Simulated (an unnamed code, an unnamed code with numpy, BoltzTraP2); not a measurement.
# Rb3TeBr (invented, antiperovskite type): deformation potentials from strained cells

What does a small strain do to the gap and valleys of Rb3TeBr (invented, antiperovskite type)? The cell was relaxed beforehand at this level; its volume lies 20.3 % under that of the starting entry.

Main program and level: unnamed code; DFT PBE, scalar-relativistic, plane waves, PAW.

This is a report of a sequence of runs, with most program output left out.

## Step 1: The structure

Symmetry: Pm-3m, No. 221, cubic system. The conventional cell has a = 6.917 Å, b = 6.917 Å, c = 6.917 Å, α = 90.00°, β = 90.00°, γ = 90.00°. Nearest to Br lie 12 Rb at 4.89 Å. Nearest to Te lie 6 Rb at 3.46 Å. Nearest to Rb lie 2 Te at 3.46 Å. Farther neighbours and most contacts between anions are not listed.

## Step 2: Tighter thresholds

The runs that follow take small differences, which need a base closer to rest than an ordinary relaxation gives.

input.yaml reads:

```yaml
crystal:
  lattice:
    - [6.9172244637, 0.0, 0.0]
    - [0.0, 6.9172244637, 0.0]
    - [0.0, 0.0, 6.9172244637]
  atoms:
    - { symbol: Br, position: [0.0, 0.0, 0.0] }
    - { symbol: Te, position: [0.5, 0.5, 0.5] }
    - { symbol: Rb, position: [0.5, 0.5, 0.0] }
    - { symbol: Rb, position: [0.5, 0.0, 0.5] }
    - { symbol: Rb, position: [0.0, 0.5, 0.5] }
kpoints:
  mp_grid: { grid: [4, 4, 4] }
hamiltonian:
  xc: pbe
scf:
  occupations: { method: fixed }
output:
  forces: true
  stress: true
  eigenvalues: true
relax:
  adjacent_minimum: "off"
  f_tol: 0.001
  max_steps: 60
  cell: { stress_tol: 0.01 }
```

Launch:

```console
$ dft run input.yaml --threads 4 --pin off --max-ram 9216MiB --backend cpu --events-out ev --progress --plain --runs-dir out
```

The job ended after 4.1 s (4 threads of Intel Xeon Platinum 8488C (Sapphire Rapids), shared host; peak memory 0.72 GiB; 15 s of CPU time).

Little changed from the start: no atom moved by 0.005 Å and no cell edge by 0.1 %.

Numbers from this step:

```yaml
free_energy: -19570.5436 eV
pressure: -0.008512 GPa
energy_per_atom: -3914.1087 eV
volume_per_atom: 66.17 Å³
vbm_k: 0, 0, 0
cbm_k: 0, 0, 0
gap_on_the_ground_state_mesh: 1.576 eV
direct_gap_on_the_ground_state_mesh: 1.576 eV
```

## Step 3: Effective masses

Central differences along 13 directions give the curvature at each extremum. Two step lengths are used, which the caption names.

input.yaml reads:

```yaml
crystal:
  lattice:
    - [6.9164165111, 0.0, 0.0]
    - [0.0, 6.9164165111, 0.0]
    - [0.0, 0.0, 6.9164165111]
  atoms:
    - { symbol: Br, position: [0.0, 0.0, 0.0] }
    - { symbol: Te, position: [0.5, 0.5, 0.5] }
    - { symbol: Rb, position: [0.5, 0.5, 0.0] }
    - { symbol: Rb, position: [0.5, 0.0, 0.5] }
    - { symbol: Rb, position: [0.0, 0.5, 0.5] }
kpoints:
  mp_grid: { grid: [4, 4, 4] }
hamiltonian:
  xc: pbe
scf:
  occupations: { method: gaussian, width: 0.01 }
  n_extra_bands: 11
output:
  eigenvalues: true
  eigenstates:
    kpoints:
      - [0.0, 0.0, 0.0]
      - [0.008806255, 0.0, 0.0]
      - [0.0, 0.008806255, 0.0]
      - [0.0, 0.0, 0.008806255]
      - [0.006226963, 0.006226963, 0.0]
      - [0.006226963, -0.006226963, 0.0]
      - [0.006226963, 0.0, 0.006226963]
      - [0.006226963, 0.0, -0.006226963]
      [... 98 more points cut here ...]
checkpoint:
  read: start.run
  write: ck
  compress: false
  write_wavefunctions: false
  write_every: 100000
```

The job ended after 9.4 s (4 threads; peak memory 0.99 GiB).

This step gave:

| Quantity | Value |
| --- | --- |
| free energy | -19570.5438 eV |
| energy per atom | -3914.1088 eV |
| gap | 1.575 eV |
| gap on the ground-state mesh | 1.575 eV |
| direct gap on the ground-state mesh | 1.575 eV |
| least direct gap at the extrema | 1.575 eV |

Principal masses from central differences at 0.008 and 0.03 1/Å; none where several bands meet, where no mass tensor could be fitted or where the gap at the point is too small for a parabola. Band extrema:

| band | point | k1 | k2 | k3 | valleys in the zone | degeneracy | E - E_VBM (eV) | direct gap there (eV) | m1 (m_e) | m2 (m_e) | m3 (m_e) | DOS mass of one valley (m_e) | conductivity mass (m_e) | non-parabolicity (1/eV) |
| --- | --- | --- | --- | --- | --- | --- | --- | --- | --- | --- | --- | --- | --- | --- |
| conduction | Γ | 0 | 0 | 0 | 1 | 1 | 1.575 | 1.575 | 0.407 | 0.407 | 0.407 | 0.407 | 0.407 | - |
| valence | Γ | 0 | 0 | 0 | 1 | 3 | 0 | 1.575 | - | - | - | - | - | - |

The refined gap is 1.575 eV, within a few meV of the value on the ground-state mesh. The valence top is threefold here, which spin–orbit coupling would split.

## Step 4: Strained cell: uniform, +0.5 %

Uniform scaling of the cell gives the volume potentials and the stiffness against it.

The cell differs from the one that the last finished run ended in (a 6.916 → 6.951 Å, b 6.916 → 6.951 Å, c 6.916 → 6.951 Å).

input.yaml reads:

```yaml
crystal:
  lattice:
    - [6.9509985937, 0.0, 0.0]
    - [0.0, 6.9509985937, 0.0]
    - [0.0, 0.0, 6.9509985937]
  atoms:
    - { symbol: Br, position: [0.0, 0.0, 0.0] }
    - { symbol: Te, position: [0.5, 0.5, 0.5] }
    - { symbol: Rb, position: [0.5, 0.5, 0.0] }
    - { symbol: Rb, position: [0.5, 0.0, 0.5] }
    - { symbol: Rb, position: [0.0, 0.5, 0.5] }
kpoints:
  mp_grid: { grid: [4, 4, 4] }
hamiltonian:
  xc: pbe
scf:
  occupations: { method: gaussian, width: 0.01 }
  n_extra_bands: 9
output:
  forces: true
  stress: true
  eigenvalues: true
  eigenstates: { kpoints: [[0.0, 0.0, 0.0], [0.0, 0.0, 0.0]] }
  write_potential: true
  volumetric_format: npy
```

Elapsed: 1.7 s, on 4 threads; peak memory 0.72 GiB; 5.9 s of CPU time.

From the run's Fermi level; bands 1 to 25 are filled. Levels at the listed points:

| k1 | k2 | k3 | band 23 (eV) | band 24 (eV) | band 25 (eV) | band 26 (eV) | band 27 (eV) | band 28 (eV) |
| --- | --- | --- | --- | --- | --- | --- | --- | --- |
| 0 | 0 | 0 | -0.79 | -0.79 | -0.79 | 0.79 | 2.694 | 2.694 |
| 0 | 0 | 0 | -0.79 | -0.79 | -0.79 | 0.79 | 2.694 | 2.694 |

The pressure is -0.12 GPa.

The run ends at a pressure of -0.12 GPa.

## Step 5: Strained cell: uniform, -0.5 %

The opposite sign, so that central differences cancel the even orders.

The cell differs from the one that the last finished run ended in (a 6.951 → 6.882 Å, b 6.951 → 6.882 Å, c 6.951 → 6.882 Å).

Changes to input.yaml since step 4:

```diff
@@ -2,5 +2,5 @@
   lattice:
-    - [6.9509985937, 0.0, 0.0]
-    - [0.0, 6.9509985937, 0.0]
-    - [0.0, 0.0, 6.9509985937]
+    - [6.8818344286, 0.0, 0.0]
+    - [0.0, 6.8818344286, 0.0]
+    - [0.0, 0.0, 6.8818344286]
   atoms:
```

Run time: 1.7 s. Hardware: 4 threads; peak memory 0.71 GiB; 5.8 s of CPU time.

From the run's Fermi level; bands 1 to 25 are filled. Levels at the listed points:

| k1 | k2 | k3 | band 23 (eV) | band 24 (eV) | band 25 (eV) | band 26 (eV) | band 27 (eV) | band 28 (eV) |
| --- | --- | --- | --- | --- | --- | --- | --- | --- |
| 0 | 0 | 0 | -0.7853 | -0.7853 | -0.7853 | 0.7852 | 2.695 | 2.695 |
| 0 | 0 | 0 | -0.7853 | -0.7853 | -0.7853 | 0.7852 | 2.695 | 2.695 |

The pressure is 0.11 GPa.

The run ends at a pressure of 0.11 GPa.

## Step 6: Strained cell: along z, +0.5 %

A stretch along z lowers the symmetry: it can split degenerate edges and shift valleys on the z axis against those on x and y.

The cell differs from the one that the last finished run ended in (a 6.882 → 6.916 Å, b 6.882 → 6.916 Å, c 6.882 → 6.951 Å).

Changes to input.yaml since step 5:

```diff
@@ -2,5 +2,5 @@
   lattice:
-    - [6.8818344286, 0.0, 0.0]
-    - [0.0, 6.8818344286, 0.0]
-    - [0.0, 0.0, 6.8818344286]
+    - [6.9164165111, 0.0, 0.0]
+    - [0.0, 6.9164165111, 0.0]
+    - [0.0, 0.0, 6.9509985937]
   atoms:
```

It took 2.6 s on 4 threads; peak memory 0.75 GiB; 9.4 s of CPU time.

From the run's Fermi level; bands 1 to 25 are filled. Levels at the listed points:

| k1 | k2 | k3 | band 23 (eV) | band 24 (eV) | band 25 (eV) | band 26 (eV) | band 27 (eV) | band 28 (eV) |
| --- | --- | --- | --- | --- | --- | --- | --- | --- |
| 0 | 0 | 0 | -0.8012 | -0.786 | -0.786 | 0.786 | 2.681 | 2.702 |
| 0 | 0 | 0 | -0.8012 | -0.786 | -0.786 | 0.786 | 2.681 | 2.702 |

At this level the gap is 1.57 eV on the k-mesh of the self-consistent run, which can miss the band edges.

## Step 7: Strained cell: along z, -0.5 %

The same strain reversed: the difference of the two runs gives the linear term.

The cell differs from the one that the last finished run ended in (c 6.951 → 6.882 Å).

Changes to input.yaml since step 6:

```diff
@@ -4,3 +4,3 @@
     - [0.0, 6.9164165111, 0.0]
-    - [0.0, 0.0, 6.9509985937]
+    - [0.0, 0.0, 6.8818344286]
   atoms:
```

Run time: 2.6 s. Hardware: 4 threads; peak memory 0.73 GiB.

From the run's Fermi level; bands 1 to 25 are filled. Levels at the listed points:

| k1 | k2 | k3 | band 23 (eV) | band 24 (eV) | band 25 (eV) | band 26 (eV) | band 27 (eV) | band 28 (eV) |
| --- | --- | --- | --- | --- | --- | --- | --- | --- |
| 0 | 0 | 0 | -0.7976 | -0.7976 | -0.7816 | 0.7816 | 2.679 | 2.7 |
| 0 | 0 | 0 | -0.7976 | -0.7976 | -0.7816 | 0.7816 | 2.679 | 2.7 |

The run ends at a pressure of 0.03 GPa.

## Step 8: Strained cell: shear along [111], +0.5 %

A shear along [111] gives the trigonal potential and C44.

The cell differs from the one that the last finished run ended in (c 6.882 → 6.917 Å, α 90.0 → 89.4°, β 90.0 → 89.4°, γ 90.0 → 89.4°).

Changes to input.yaml since step 7:

```diff
@@ -2,5 +2,5 @@
   lattice:
-    - [6.9164165111, 0.0, 0.0]
-    - [0.0, 6.9164165111, 0.0]
-    - [0.0, 0.0, 6.8818344286]
+    - [6.9164165111, 0.0345820826, 0.0345820826]
+    - [0.0345820826, 6.9164165111, 0.0345820826]
+    - [0.0345820826, 0.0345820826, 6.9164165111]
   atoms:
```

Elapsed: 2 s, on 4 threads; peak memory 0.74 GiB; 7.1 s of CPU time.

From the run's Fermi level; bands 1 to 25 are filled. Levels at the listed points:

| k1 | k2 | k3 | band 23 (eV) | band 24 (eV) | band 25 (eV) | band 26 (eV) | band 27 (eV) | band 28 (eV) |
| --- | --- | --- | --- | --- | --- | --- | --- | --- |
| 0 | 0 | 0 | -0.7934 | -0.7864 | -0.7864 | 0.7864 | 2.693 | 2.693 |
| 0 | 0 | 0 | -0.7934 | -0.7864 | -0.7864 | 0.7864 | 2.693 | 2.693 |

The run ends at a pressure of -0.01 GPa.

## Step 9: Strained cell: shear along [111], -0.5 %

The cell differs from the one that the last finished run ended in (α 89.4 → 90.6°, β 89.4 → 90.6°, γ 89.4 → 90.6°).

Changes to input.yaml since step 8:

```diff
@@ -2,5 +2,5 @@
   lattice:
-    - [6.9164165111, 0.0345820826, 0.0345820826]
-    - [0.0345820826, 6.9164165111, 0.0345820826]
-    - [0.0345820826, 0.0345820826, 6.9164165111]
+    - [6.9164165111, -0.0345820826, -0.0345820826]
+    - [-0.0345820826, 6.9164165111, -0.0345820826]
+    - [-0.0345820826, -0.0345820826, 6.9164165111]
   atoms:
```

Elapsed: 2.2 s, on 4 threads; peak memory 0.73 GiB; 7.5 s of CPU time.

From the run's Fermi level; bands 1 to 25 are filled. Levels at the listed points:

| k1 | k2 | k3 | band 23 (eV) | band 24 (eV) | band 25 (eV) | band 26 (eV) | band 27 (eV) | band 28 (eV) |
| --- | --- | --- | --- | --- | --- | --- | --- | --- |
| 0 | 0 | 0 | -0.7925 | -0.7925 | -0.7851 | 0.7851 | 2.692 | 2.692 |
| 0 | 0 | 0 | -0.7925 | -0.7925 | -0.7851 | 0.7851 | 2.692 | 2.692 |

The run ends at a pressure of -0.01 GPa.

## Step 10: Deformation potentials

Levels of different cells share no zero. Differences between bands need none; single edges are taken against the potential at the nuclei and a deep semicore band.

This step: DFT PBE, scalar-relativistic, plane waves, PAW (unnamed code with numpy post-processing).

This step gave:

* bulk modulus: 7.4 GPa
* conduction volume potential: -0.014 eV, from the deepest semicore band
* valence volume potential: -0.33 eV, from the deepest semicore band
* C11: 20.6 GPa
* C12: 0.8 GPa
* C44: 1.4 GPa
* shear deformation potential b: -1.036 eV (Bir-Pikus, valence band at Γ)
* shear deformation potential d: -0.275 eV (Bir-Pikus, valence band at Γ)
* effective acoustic potentials: 0.01, 1.82 eV, electrons and holes, as the scattering model takes them: the volume part, with a shear part where a uniaxial potential or b and d were obtained; below cubic symmetry the r.m.s. over the strain directions that were run, each counted once
* volume deformation potential of the gap: 0.316 eV, dE_gap/dlnV
* pressure coefficient of the gap: -42.7 meV/GPa

Central differences at +-0.005; hydro per unit volume strain; trig: xy = yz = xz; mean over a degenerate set; potential at the nuclei: smooth potential under a Gaussian of 0.2 Å, mean over atoms; neither reference gives absolute potentials. Deformation, by row:

| strain | band | point | kx (Å⁻¹) | ky (Å⁻¹) | kz (Å⁻¹) | dE/d(strain), from the electrostatic potential at the nuclei (eV) | the same from the deepest semicore band (eV) | lowest branch less the mean (eV) | highest branch less the mean (eV) |
| --- | --- | --- | --- | --- | --- | --- | --- | --- | --- |
| hydro | conduction | Γ | 0 | 0 | 0 | 0.582 | -0.014 | - | - |
| hydro | valence | Γ | 0 | 0 | 0 | 0.266 | -0.33 | 0 | 0 |
| zz | conduction | Γ | 0 | 0 | 0 | 0.581 | -0.016 | - | - |
| zz | valence | Γ | 0 | 0 | 0 | 0.267 | -0.33 | -2.072 | 1.036 |
| trig | conduction | Γ | 0 | 0 | 0 | 0 | 0.001 | - | - |
| trig | valence | Γ | 0 | 0 | 0 | -0.001 | -0.001 | -0.953 | 0.476 |

One per cent more volume, by uniform scaling, moves the gap of 1.58 eV by +3 meV.

## Step 11: Outcome

| Quantity | Value |
| --- | --- |
| bulk modulus | 7.4 GPa |
| conduction volume potential | -0.014 eV, from the deepest semicore band |
| valence volume potential | -0.33 eV, from the deepest semicore band |
| C11 | 20.6 GPa |
| C12 | 0.8 GPa |
| C44 | 1.4 GPa |
| shear deformation potential b | -1.036 eV (Bir-Pikus, valence band at Γ) |
| shear deformation potential d | -0.275 eV (Bir-Pikus, valence band at Γ) |
| effective acoustic potentials | 0.01, 1.82 eV, electrons and holes, as the scattering model takes them: the volume part, with a shear part where a uniaxial potential or b and d were obtained; below cubic symmetry the r.m.s. over the strain directions that were run, each counted once |
| volume deformation potential of the gap | 0.316 eV, dE_gap/dlnV |
| pressure coefficient of the gap | -42.7 meV/GPa |

The gap changes by 0.32 eV per unit of uniform volume strain, and by -43 meV per GPa of hydrostatic pressure. Uniform shrinking of the cell narrows the gap. Differences between bands need no reference. Shifts of a single edge depend on the reference, and neither one used here is absolute. Spin–orbit coupling is left out, which can shift and split bands of the heavier elements. The structure was built on a prototype and is not known to exist; its stability against other structures was not tested. A zone-centre mode is imaginary: this structure is unstable and would distort.

[Launcher and loader lines and one remark on files are left out of these logs.]

[Logs are printed without paths, hosts, clocks, repeated set-up lines and the standing remarks that a program may print on its own settings, such as how far it seeks lower states.]

[Hosts, paths, dates, database ids (printed as entryN), source tags and the programs' standing remarks are cut or masked in the printed files.]
